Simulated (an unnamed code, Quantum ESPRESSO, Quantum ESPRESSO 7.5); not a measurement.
**honeycomb GaP, 1 layer against a metal electrode**

Aim: potential against charge for honeycomb GaP, 1 layer facing a metal electrode, and the capacitance that follows.

Method: plane-wave DFT, PBEsol, GBRV ultrasoft pseudopotentials (geometry by the unnamed code with PAW datasets; geometry under PBE), in Quantum ESPRESSO 7.5.

### 1. Set-up

The cell holds 2 atoms: 1 P and 1 Ga. Cell: a = 3.900 Å, b = 3.900 Å, c = 16.400 Å, α = 90.0°, β = 90.0°, γ = 120.0°. It derives from GaP. Vacuum lies along c.

This sheet is a model structure: its symmetry is held, and its stability is not tested here.

### 2. Relaxation with the unnamed code

A relaxation in the unnamed code fixes the structure of this slab for the runs on it.

input.yaml

```yaml
crystal:
  lattice:
    - [3.9, 0.0, 0.0]
    - [-1.95, 3.3774990748, 0.0]
    - [0.0, 0.0, 16.4]
  atoms:
    - { symbol: P, position: [0.6666666667, 0.3333333333, 0.487804878] }
    - { symbol: Ga, position: [0.3333333333, 0.6666666667, 0.512195122] }
kpoints:
  mp_grid: { grid: [12, 12, 1] }
hamiltonian:
  xc: pbe
scf:
  occupations: { method: fermi_dirac, width: 0.05 }
  convergence: { dr2_threshold: 1.0e-08 }
efield:
  axis: 3
  dipole_correction: true
  ramp_position: 0.97
  ramp_width: 0.04
relax:
  f_tol: 0.01
  cell: { fix: [c, alpha, beta] }
output:
  write_potential: true
  write_density: true
  volumetric_format: npy
```

Launch:

```bash
dft run input.yaml --threads 4 --pin off --max-ram 8192MiB --backend cpu --events-out ev --progress --plain --runs-dir out
```

Numbers of over 12 decimals in the logs are rounded to 6 here.

The program printed:

```text
Warning: relax.cell: scf.convergence.dr2_threshold = 1e-8 eV is looser than the 2e-10 eV advised for a relaxation that steers and ends on the stress (1e-10 eV for each atom of the cell: 2). What an SCF threshold leaves in a stress goes as its square root, and in the free energy as the threshold itself, and one threshold admits the most on a small cell: [figures from the program's tests cut] Set scf.convergence.dr2_threshold to 2e-10 eV or tighter. The threshold is an SCF's pass mark: one that does not reach it within its budget of iterations ends unconverged, or closes short of it on a stop that the run arms, and scf.convergence.dr2_threshold's page says what that costs each kind of run
Engine: dft, aarch64-unknown-linux-gnu
Pseudopotentials: kind: paw
Pseudopotential: P, paw, valence charge 5, recommended cutoff 420 eV (normal), P.paw
Pseudopotential: Ga, paw, valence charge 13, recommended cutoff 420 eV (normal), Ga.paw
Functional definition: PBE
  parameter kappa = 0.804
  parameter beta = 0.066725
  exchange = pbe_x(kappa = kappa, mu = beta*pi^2/3)
  correlation = pbe_c(beta = beta)
Crystal: 2 atoms, lattice volume = 216.025 Å³
Basis set: ecut = 420 eV, 4279 PW (Γ), exchange–correlation on 54×54×240 points (8 copies of the dense FFT grid, shifted against one another)
Bands: 13, of which v1, the nominal top of the filled ones, is band 9 counted from 1 (8 counted from 0)
Symmetry: 6 space group operations
Space group: P3m1 (ITA 156), of the structure as read, at distance tolerance 6.0e-5 Å
k-points: 19 of 144 (time reversal used)
Non-local potential: P, projectors of the file, l = 0: 2, l = 1: 2, l = 2: 2
Non-local potential: Ga, projectors of the file, l = 0: 2, l = 1: 2, l = 2: 3, l = 3: 1
PAW form: soft (Blöchl's): semilocal exchange-correlation on the pseudo side does not see the compensation charge
PAW one-centre angular grid: P, 110 points (default); XC on 64 Gauss nodes
PAW one-centre angular grid: Ga, 590 points (default); XC on 64 Gauss nodes
Initial density: superposition of atomic densities (neutral atoms: chi_scale 0, normalization atom), corrected by the library's trained network
Initial wavefunctions: pseudopotential atomic-orbital guess
Functional: x = pbe(κ = 0.804, μ = 0.219515), c = pbe(β = 0.066725)
SCF iter   1: F=—  HF=-4538.690970 eV  |F-HF|=—  |Δ(HF+E_count)|=         —  Δρ=1.66e-3  dr2=9.67e-3  ethr=1.77e-3  p=0.062 e·Å  D=5.15e-2 V/Å  ΔV_dip=-0.84 eV  dr2_dipole=1.82e-4  V_vac-E_F(+/−)=3.95/4.80 eV  ⟨swp⟩=7.7  Hψ=1835  notcnv=0
efield: sawtooth ramp at fractional position 0.9700 (set: `efield.ramp_position`, or a place that a band, a saddle search or an elastic batch's reference lends), width 0.0400; the density the first Hamiltonian is built on has a dipole p = 0.062 e·Å; the dipole correction subtracts the counter field D = 5.15e-2 V/Å, which shifts the + side's vacuum level by -0.84 eV against the − side's; the planar-averaged density in the ramp window peaks in size at 3.4e-5 e/Å³
preconditioner: auto → none  [insulator: Δε(μ)=1.603 eV  Ē_g=14.669 eV  σ=0.050 eV  W_gap=1.00  n_scr=8 (ndim 8)  ℏωp=10.7 eV  f_vac=0.718  D(μ)=0.00/eV (n_scr^D=0)  ε∞_Penn≈1.5]
SCF iter   2: F=—  HF=-4538.690038 eV  |F-HF|=—  |Δ(HF+E_count)|=   9.32e-4  Δρ=8.08e-4  dr2=4.11e-3  ethr=5.37e-5  p=0.051 e·Å  D=4.28e-2 V/Å  ΔV_dip=-0.70 eV  dr2_dipole=5.59e-4  V_vac-E_F(+/−)=4.10/4.80 eV  ⟨swp⟩=2.9  Hψ=645  notcnv=0
SCF iter   3: F=—  HF=-4538.689944 eV  |F-HF|=—  |Δ(HF+E_count)|=   9.48e-5  Δρ=4.62e-4  dr2=1.83e-3  ethr=2.28e-5  p=0.065 e·Å  D=5.42e-2 V/Å  ΔV_dip=-0.89 eV  dr2_dipole=3.12e-4  V_vac-E_F(+/−)=4.01/4.90 eV  ⟨swp⟩=3.2  Hψ=518  notcnv=0
SCF iter   4: F=—  HF=-4538.689851 eV  |F-HF|=—  |Δ(HF+E_count)|=   9.30e-5  Δρ=1.98e-4  dr2=1.31e-4  ethr=1.02e-5  p=0.059 e·Å  D=4.98e-2 V/Å  ΔV_dip=-0.82 eV  dr2_dipole=5.17e-6  V_vac-E_F(+/−)=4.06/4.88 eV  ⟨swp⟩=2.3  Hψ=357  notcnv=0
SCF iter   5: F=—  HF=-4538.689937 eV  |F-HF|=—  |Δ(HF+E_count)|=   8.61e-5  Δρ=7.61e-5  dr2=1.57e-5  ethr=7.27e-7  p=0.059 e·Å  D=4.94e-2 V/Å  ΔV_dip=-0.81 eV  dr2_dipole=8.78e-7  V_vac-E_F(+/−)=4.08/4.89 eV  ⟨swp⟩=2.1  Hψ=489  notcnv=0
SCF iter   6: F=—  HF=-4538.689972 eV  |F-HF|=—  |Δ(HF+E_count)|=   3.58e-5  Δρ=1.45e-5  dr2=3.94e-7  ethr=8.71e-8  p=0.059 e·Å  D=4.92e-2 V/Å  ΔV_dip=-0.81 eV  dr2_dipole=2.59e-9  V_vac-E_F(+/−)=4.09/4.89 eV  ⟨swp⟩=2.1  Hψ=362  notcnv=0
SCF iter   7: F=—  HF=-4538.689981 eV  |F-HF|=—  |Δ(HF+E_count)|=   8.70e-6  Δρ=3.14e-6  dr2=1.52e-8  ethr=2.19e-9  p=0.059 e·Å  D=4.92e-2 V/Å  ΔV_dip=-0.81 eV  dr2_dipole=2.00e-10  V_vac-E_F(+/−)=4.09/4.89 eV  ⟨swp⟩=3.4  Hψ=497  notcnv=0
SCF iter   8: F=-4538.689981 eV  HF=-4538.689981 eV  |F-HF|=6.63e-9  |Δ(HF+E_count)|=   3.28e-8  Δρ=7.44e-7  dr2=1.42e-9  ethr=5.56e-11  p=0.059 e·Å  D=4.92e-2 V/Å  ΔV_dip=-0.81 eV  dr2_dipole=8.76e-12  V_vac-E_F(+/−)=4.09/4.89 eV  ⟨swp⟩=9.0  Hψ=1474  notcnv=0
SCF 1 converged in 8 iterations: F = -4538.689981 eV  dr2 = 1.42e-9
  greatest PAW one-centre occupation: 0.995 electrons in one spin orbital (limit 2), on the Ga atom at site 1 (counted from 0), in its partial waves of l = 2
relax step   1: F+E_penalty+E_count = -4538.68998117 eV  Δ(F+E_penalty+E_count) = +0.000e0 eV  max|allowed force component| = 2.705e-2 eV/Å  Δτ_max = 0.0000 Å  P = -0.048 GPa  Ω = 216.025 Å³  fix = [c, alpha, beta]  reactions: c -0.008 GPa  (8 SCF iters, accepted)
Crystal: 2 atoms, lattice volume = 215.839 Å³
Initial density: handed on by an earlier stage of this run
Initial wavefunctions: those handed on with the density
iter 1 solved again at ethr=5.99e-8 eV; its pass at ethr=3.10e-3 eV (dr2=1.08e-5 eV) is discarded
SCF iter   1: F=—  HF=-4538.690139 eV  |F-HF|=—  |Δ(HF+E_count)|=         —  Δρ=7.80e-5  dr2=1.17e-5  ethr=5.99e-8  p=0.059 e·Å  D=4.92e-2 V/Å  ΔV_dip=-0.81 eV  dr2_dipole=5.69e-7  V_vac-E_F(+/−)=4.09/4.89 eV  ⟨swp⟩=3.3  Hψ=1835  notcnv=0
efield: sawtooth ramp at fractional position 0.9700 (set: `efield.ramp_position`, or a place that a band, a saddle search or an elastic batch's reference lends), width 0.0400; the density the first Hamiltonian is built on has a dipole p = 0.059 e·Å; the dipole correction subtracts the counter field D = 4.92e-2 V/Å, which shifts the + side's vacuum level by -0.81 eV against the − side's; the planar-averaged density in the ramp window peaks in size at 5.8e-6 e/Å³
preconditioner: auto → none  [insulator: Δε(μ)=1.652 eV  Ē_g=14.650 eV  σ=0.050 eV  W_gap=1.00  n_scr=8 (ndim 8)  ℏωp=10.7 eV  f_vac=0.718  D(μ)=0.00/eV (n_scr^D=0)  ε∞_Penn≈1.5]
[...]
SCF iter   1: F=—  HF=-4538.690288 eV  |F-HF|=—  |Δ(HF+E_count)|=         —  Δρ=2.02e-4  dr2=6.73e-5  ethr=3.63e-7  p=0.058 e·Å  D=4.88e-2 V/Å  ΔV_dip=-0.80 eV  dr2_dipole=7.56e-6  V_vac-E_F(+/−)=4.09/4.89 eV  ⟨swp⟩=3.4  Hψ=1792  notcnv=0
efield: sawtooth ramp at fractional position 0.9700 (set: `efield.ramp_position`, or a place that a band, a saddle search or an elastic batch's reference lends), width 0.0400; the density the first Hamiltonian is built on has a dipole p = 0.058 e·Å; the dipole correction subtracts the counter field D = 4.88e-2 V/Å, which shifts the + side's vacuum level by -0.80 eV against the − side's; the planar-averaged density in the ramp window peaks in size at 5.9e-6 e/Å³
preconditioner: auto → none  [insulator: Δε(μ)=1.639 eV  Ē_g=14.662 eV  σ=0.050 eV  W_gap=1.00  n_scr=8 (ndim 8)  ℏωp=10.7 eV  f_vac=0.718  D(μ)=0.00/eV (n_scr^D=0)  ε∞_Penn≈1.5]
SCF iter   2: F=—  HF=-4538.690282 eV  |F-HF|=—  |Δ(HF+E_count)|=   6.26e-6  Δρ=1.00e-4  dr2=2.81e-5  ethr=3.63e-7  p=0.056 e·Å  D=4.70e-2 V/Å  ΔV_dip=-0.77 eV  dr2_dipole=3.62e-6  V_vac-E_F(+/−)=4.11/4.88 eV  ⟨swp⟩=2.3  Hψ=339  notcnv=0
SCF iter   3: F=—  HF=-4538.690279 eV  |F-HF|=—  |Δ(HF+E_count)|=   3.48e-6  Δρ=5.93e-5  dr2=1.16e-5  ethr=1.56e-7  p=0.057 e·Å  D=4.79e-2 V/Å  ΔV_dip=-0.79 eV  dr2_dipole=2.32e-6  V_vac-E_F(+/−)=4.10/4.88 eV  ⟨swp⟩=2.8  Hψ=405  notcnv=0
SCF iter   4: F=—  HF=-4538.690279 eV  |F-HF|=—  |Δ(HF+E_count)|=   5.12e-7  Δρ=2.87e-5  dr2=1.24e-6  ethr=6.43e-8  p=0.057 e·Å  D=4.75e-2 V/Å  ΔV_dip=-0.78 eV  dr2_dipole=1.55e-7  V_vac-E_F(+/−)=4.10/4.88 eV  ⟨swp⟩=2.0  Hψ=289  notcnv=0
SCF iter   5: F=—  HF=-4538.690283 eV  |F-HF|=—  |Δ(HF+E_count)|=   3.81e-6  Δρ=8.82e-6  dr2=1.06e-7  ethr=6.86e-9  p=0.057 e·Å  D=4.74e-2 V/Å  ΔV_dip=-0.78 eV  dr2_dipole=1.10e-8  V_vac-E_F(+/−)=4.10/4.88 eV  ⟨swp⟩=2.9  Hψ=420  notcnv=0
SCF iter   6: F=-4538.690283 eV  HF=-4538.690283 eV  |F-HF|=5.51e-10  |Δ(HF+E_count)|=   2.95e-8  Δρ=1.63e-6  dr2=3.46e-9  ethr=5.56e-11  p=0.056 e·Å  D=4.74e-2 V/Å  ΔV_dip=-0.78 eV  dr2_dipole=1.61e-10  V_vac-E_F(+/−)=4.10/4.88 eV  ⟨swp⟩=9.6  Hψ=1897  notcnv=0
SCF 3 converged in 6 iterations: F = -4538.690283 eV  dr2 = 3.46e-9
relax step   3: F+E_penalty+E_count = -4538.69028308 eV  Δ(F+E_penalty+E_count) = -1.353e-4 eV  max|allowed force component| = 6.025e-4 eV/Å  Δτ_max = 0.0064 Å  P = -0.001 GPa  Ω = 215.756 Å³  energy of the carried Pulay correction = +1.207e-5 eV  fix = [c, alpha, beta]  reactions: c -0.000 GPa  (6 SCF iters, accepted)
Initial wavefunctions: pseudopotential atomic-orbital guess (no wavefunctions were taken with the density)
iter 1 solved again at ethr=9.69e-7 eV; its pass at ethr=3.10e-3 eV (dr2=1.74e-4 eV) is discarded
SCF iter   1: F=—  HF=-4538.690260 eV  |F-HF|=—  |Δ(HF+E_count)|=         —  Δρ=1.98e-6  dr2=5.53e-9  ethr=9.69e-7  p=0.056 e·Å  D=4.74e-2 V/Å  ΔV_dip=-0.78 eV  dr2_dipole=2.47e-10  V_vac-E_F(+/−)=4.10/4.88 eV  ⟨swp⟩=3.8  Hψ=2565  notcnv=0
efield: sawtooth ramp at fractional position 0.9700 (set: `efield.ramp_position`, or a place that a band, a saddle search or an elastic batch's reference lends), width 0.0400; the density the first Hamiltonian is built on has a dipole p = 0.056 e·Å; the dipole correction subtracts the counter field D = 4.74e-2 V/Å, which shifts the + side's vacuum level by -0.78 eV against the − side's; the planar-averaged density in the ramp window peaks in size at 5.9e-6 e/Å³
eigensolver tolerance schedule: the retry pair's looser diagonalisation over-reported the residual by 31537.59 of it (diagonalisation noise at an unbounded share of the residual, at the tolerance the schedule requests for it); recorded, not acted on — ethr = c·dr2/N_el stays at c = 1.0e-1
preconditioner: auto → none  [insulator: Δε(μ)=1.638 eV  Ē_g=14.666 eV  σ=0.050 eV  W_gap=1.00  n_scr=8 (ndim 8)  ℏωp=10.7 eV  f_vac=0.718  D(μ)=0.00/eV (n_scr^D=0)  ε∞_Penn≈1.5]
SCF iter   2: F=—  HF=-4538.690271 eV  |F-HF|=—  |Δ(HF+E_count)|=   1.08e-5  Δρ=1.00e-6  dr2=3.10e-9  ethr=3.07e-11  p=0.056 e·Å  D=4.74e-2 V/Å  ΔV_dip=-0.78 eV  dr2_dipole=3.93e-10  V_vac-E_F(+/−)=4.10/4.88 eV  ⟨swp⟩=14.2  Hψ=2115  notcnv=0
SCF iter   3: F=-4538.690271 eV  HF=-4538.690271 eV  |F-HF|=4.32e-10  |Δ(HF+E_count)|=  1.67e-10  Δρ=6.81e-7  dr2=1.19e-9  ethr=1.72e-11  p=0.056 e·Å  D=4.74e-2 V/Å  ΔV_dip=-0.78 eV  dr2_dipole=1.70e-10  V_vac-E_F(+/−)=4.10/4.88 eV  ⟨swp⟩=6.5  Hψ=1468  notcnv=0
SCF 4 converged in 3 iterations: F = -4538.690271 eV  dr2 = 1.19e-9
relax step   4: F+E_penalty+E_count = -4538.69027052 eV  Δ(F+E_penalty+E_count) = +1.256e-5 eV  max|allowed force component| = 6.099e-4 eV/Å  Δτ_max = 0.0000 Å  P = -0.001 GPa  Ω = 215.756 Å³  fix = [c, alpha, beta]  reactions: c -0.000 GPa  stress off target by 1.65e-3 GPa on what of the cell is left free  SCF on the basis re-selected at this cell (its energy is not comparable with the rows above)  (3 SCF iters)
basis re-selected at this cell: Δ(F+E_penalty+E_count) = +1.256e-5 eV, ΔP = -0.000 GPa vs the last step (what re-selecting the basis moved, of the pressure what is left beyond the Pulay correction that the steps carried, after the strain that the cell walked since its last selection, with what the two solves' SCF thresholds leave and, on support functions, any second-order correction that the steps lacked; it is no m [...]
SCF converged after 3 iterations
Free energy (F): -4538.690271 eV
Harris-Foulkes:  -4538.690271 eV  (|F-HF|=4.32e-10)
Internal energy: -4538.690271 eV  (E = F + TS)
E sigma→0 (E₀):  -4538.690271 eV
Fermi energy:    -2.236218 eV
Dipole field:    D = 0.047366 V/Å  (p = 0.056476 e·Å, saw-weighted, corrected)
Work function:   Φ+ = 4.1045 eV   Φ− = 4.8813 eV
Levels:          The Fermi level and band energies are counted from a zero that moves with the ramp; work functions are not
--- Per-component energies (eV) ---
  E_band       = -234.689567
  E_kinetic    = 183.909127
  E_local      = -6930.580867  (includes V_loc(G=0)·N_el)
  E_nonlocal   = 457.987344
  E_hartree    = 3294.164104
  E_xc         = -129.412431
  E_vxc        = -117.010681  (∫ρ·V_xc dr)
  E_paw        = -2557.247862  (= ΣΔE_a)
  E_vpaw       = -417.112794  (= ΣTr[D̂ρ^β])
  E_aug_tail   = -0.000107  (compensation charges beyond the density's cutoff)
  E_efield     = 0.001338  (sawtooth field / dipole correction)
  E_vefield    = -0.209707  (∫n·V_field dr)
  E_ewald      = 1142.489084
  E_smearing   = -0.000000  (= −TS)
  E_closure    = 0.000000  (closes the sum)
  Σ components = -4538.690271   (vs F -4538.690271, Δ=0.00e0)
--- Forces (eV/Å), atoms counted from 1 ---
  atom   1  P      0.00000000    -0.00000000     0.00062570
  atom   2  Ga     0.00000000     0.00000000    -0.00059417
  max |Σ_I F_I| component: 3.15e-5 eV/Å
--- Stress (GPa, compression-positive) ---
       -0.001645       0.000000       0.000000
        0.000000      -0.001645      -0.000000
        0.000000      -0.000000      -0.000188
  P = ⅓ Tr σ = -0.0012 GPa (-0.012 kbar)
--- Band table (eV; the first three rows and the last of 19) ---
  k-point 0: bands = [... 5 lower, -14.0820, -5.3496, -3.5567, -3.5567, -1.4445, 0.7192, 1.7483, 1.7483]
  k-point 1: bands = [... 5 lower, -14.0113, -5.3210, -4.2357, -3.6944, -0.8585, 0.8010, 1.6902, 2.0338]
  k-point 2: bands = [... 5 lower, -13.8018, -5.7558, -4.8348, -4.0238, -0.2818, 0.8997, 2.0120, 2.5189]
  k-point 18: bands = [... 5 lower, -12.0502, -9.2683, -6.6703, -3.0821, -0.8925, 2.6712, 3.0567, 4.5626]
--- Relaxed structure (3 steps of the walk, 3 accepted, 1 SCFs on fresh bases) ---
  F+E_penalty+E_count = -4538.69027052 eV   max|allowed force component| = 6.099e-4 eV/Å   (the final SCF, on the basis selected at the relaxed cell)
  cell:  # Å, volume = 215.7556 Å³
    - [3.897569, 0, 0]
    - [-1.948785, 3.375394, 0]
    - [0, 0, 16.4]
  atoms:
    - { symbol: P, position: [0.666667, 0.333333, 0.488324] }
    - { symbol: Ga, position: [0.333333, 0.666667, 0.511676] }
```

Elapsed: 6.3 s, on 4 threads of Arm Neoverse V1, shared host; peak memory 0.46 GiB; 22 s of CPU time.

Relaxation path:

```
step  energy less that of the first step (eV)  largest force component (eV/Å)  pressure (GPa)  volume (Å³)
   1                                   0.0000                          0.0270           -0.05       216.02
   2                                  -0.0002                          0.0188           -0.03       215.84
   3                                  -0.0003                          0.0006            0.00       215.76
  4*                                  -0.0003                          0.0006            0.00       215.76
```

Relaxation steps marked * repeat the geometry before them on a plane-wave basis chosen anew for their cell, so energy and pressure can jump there.

```
cell as run  before  after  change
      a (Å)   3.900  3.898  -0.1 %
      b (Å)   3.900  3.898  -0.1 %
```

The relaxed structure:

```xyz
2
Lattice="3.8976 0.0000 0.0000 -1.9488 3.3754 0.0000 0.0000 0.0000 16.4000" Properties=species:S:1:pos:R:3
P     1.9488    1.1251    8.0085
Ga    0.0000    2.2503    8.3915
```

This step gave:

```
free energy                                                      : -4538.6903 eV
Fermi energy                                                     : -2.236 eV
gap by band count                                                : 1.638 eV
symmetry operations                                              : 6
dipole along the normal                                          : 0.05648 e·Å
vacuum level at the upper face over a Fermi level inside the gap : 4.104 eV
vacuum level at the lower face over a Fermi level inside the gap : 4.881 eV
```

[end of part 1 of 4]

[Logs are printed without paths, hosts, clocks, repeated set-up lines and the standing remarks that a program may print on its own settings, such as how far it seeks lower states.]

[Hosts, paths, dates, database ids (printed as entryN), source tags and the programs' standing remarks are cut or masked in the printed files.]

[Maps of the electrostatic potential energy from the unnamed code leave out the sawtooth potential of an applied field or a dipole correction, so their vacuum need not be flat; planar profiles and work functions include it.]
